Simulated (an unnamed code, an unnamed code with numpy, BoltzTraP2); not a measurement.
## Ca2SeO (invented, started as alpha-NaFeO2): |S| of electrons against n = N_ionised, fitted and tested on a withheld row

System: Ca2SeO (invented, started as alpha-NaFeO2), 1 O, 1 Se and 2 Ca in the cell, space group R-3m. Cell as run: a = 6.526, b = 6.526, c = 6.526 Å, angles 32.7, 32.7, 32.7°, 4 atoms. From the study “What limits the mobility in Ca2SeO (invented, started as alpha-NaFeO2)”.

Method: DFT LDA, scalar-relativistic, plane waves, PAW (unnamed code). Settings shared by all rows: cutoff 420 eV. The relaxation-time mobilities include in-scattering, computed again from the inputs after a first pass without it. The continuum model cannot tell whether a carrier traps itself on a few atoms, as holes do in many halides and oxides. Two models stand side by side: the polaron model dresses the carrier and counts polar modes alone, while the relaxation-time model keeps the bare mass and adds acoustic and impurity scattering, so their mobilities need not agree. Hellwarth's formula also reads low where kT is well under the phonon energy, by about 3kT/2ħω. These are closed-form models on parabolic, isotropic bands, good for trends.

Parabolic valleys; elastic rates added, polar scattering with in-scattering (Rode's ladder).

Computed values, one withheld:

```
n = N_ionised (cm⁻³)  |S| of electrons (μV/K)
            1.000e15                     1053
            1.000e16                      855
            1.000e17                      658
            1.000e18                        ?
            1.000e19                      277
            1.000e20                      121
```

Choose a law, fit it, and give the withheld |S| of electrons (n = N_ionised = 1.000e18 cm⁻³).

**Law.** For a non-degenerate semiconductor the Seebeck coefficient moves by (k/e) ln 10 = 198 μV/K for each decade of carriers, a straight line in log10 n. Only rows with |S| over 200 μV/K (a picked bound, near the onset of degeneracy) and past any maximum of |S| are used. In symbols, S = c0 + c1 log10 n, with |S| of electrons in μV/K.

**Fit.** Least squares on 4 rows: the means are 16.75 for log10 n and 710.75 for the value; the sums about the means are Sxx = 8.75 and Sxy = -1696.25. So c1 = Sxy/Sxx = -193.86 and c0 = 710.75 − c1 × 16.75 = 3957.86.

```
n = N_ionised (cm⁻³)  log10 n  computed     fit  computed − fit
            1.000e15       15      1053  1050.0             3.0
            1.000e16       16       855   856.1            -1.1
            1.000e17       17       658   662.2            -4.2
            1.000e19       19       277   274.5             2.5
```

The slope is -194 μV/K a decade, 98 % of the non-degenerate 198.

**Prediction.** At n = N_ionised = 1.000e18 cm⁻³, log10 n = 18, so the law predicts 468.4 μV/K. The computed value is 464 μV/K, 4.4 below the prediction (0.9 % of it). The row lies between fitted rows, so this is an interpolation. The miss is 1.5 times the rms residual of the fit, 2.9.

Measured cost of this study's runs, whether or not they are used above (LDA, Ca2SeO, 4 atoms), all on 2 threads of Arm Neoverse V2, shared host:

| program | run | k-mesh | cutoff | dense mesh | runs | wall time |
| --- | --- | --- | --- | --- | --- | --- |
| unnamed code | SCF | 6×6×6 | 420 eV | – | 1 | 2.6 s |
| unnamed code | cell relaxation | 6×6×6 | 420 eV | – | 1 | 13 s |
| unnamed code | cell relaxation | 9×9×9 | 420 eV | – | 2 | 18 to 23 s each |
| unnamed code | SCF, dense-mesh levels and bands, from a saved state | 9×9×9 | 420 eV | 18×18×18 | 1 | 26 s |
| unnamed code | SCF and states at listed k-points, from a saved state | 9×9×9 | 420 eV | – | 1 | 10 s |
| BoltzTraP2 | BoltzTraP2 interpolation and integration | – | – | 18×18×18 | 1 | 6 s |
| unnamed code | relaxation of atoms and states at listed k-points | 9×9×9 | 420 eV | – | 6 | 15 to 46 s each |
| unnamed code | DFPT phonons | 9×9×9 | 420 eV | – | 1 | 5.9 min |

[Launcher and loader lines and one remark on files are left out of these logs.]

[Logs are printed without paths, hosts, clocks, repeated set-up lines and the standing remarks that a program may print on its own settings, such as how far it seeks lower states.]

[Hosts, paths, dates, database ids (printed as entryN), source tags and the programs' standing remarks are cut or masked in the printed files.]
